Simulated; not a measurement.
## Phonons of Sc-Mg-Sc stack of (100) layers

The cell holds 3 atoms: 2 Sc and 1 Mg. Cell: a = 3.058 Å, b = 3.058 Å, c = 32.863 Å, α = 90.0°, β = 90.0°, γ = 90.0°. Vacuum lies along c.

* method: DFT PBEsol, scalar-relativistic, plane waves, PAW
* program: unnamed code
* settings of one run: cutoff 420 eV, 8×8×1 k-mesh, Methfessel-Paxton occupations, smearing width 0.2 eV, 2×2×1 q-mesh
* cost: 6 runs, 4.9 min in all on 4 threads of Arm Neoverse V2, shared host (the runs of this entry)
* notes: Values taken over the cell’s volume include its vacuum. The program’s warnings: eigensolver not converged, symmetry narrowed by fft grid and vibrations at or below zero. The structure is a hand-built model.
* phonon run of the rows without a label of their own: PBEsol, q 2×2×1, k 8×8×1
* softest mode on the q mesh: -48.9 cm⁻¹ at q = (0, 0.5, 0)
* highest frequency, solved or plainly interpolated: 269 cm⁻¹

The lattice is dynamically unstable at this level: a mode at q = (0, 0.5, 0) is imaginary, 48.9i cm⁻¹, so no harmonic coupling constant or resistivity is defined for this structure. These meshes are coarse, and single modes of a metal can move by tens of cm⁻¹ with the k mesh. The structure was built by hand as an ordered model, and its stability against other phases was not tested.

[Hosts, paths, dates, database ids (printed as entryN), source tags and the programs' standing remarks are cut or masked in the printed files.]
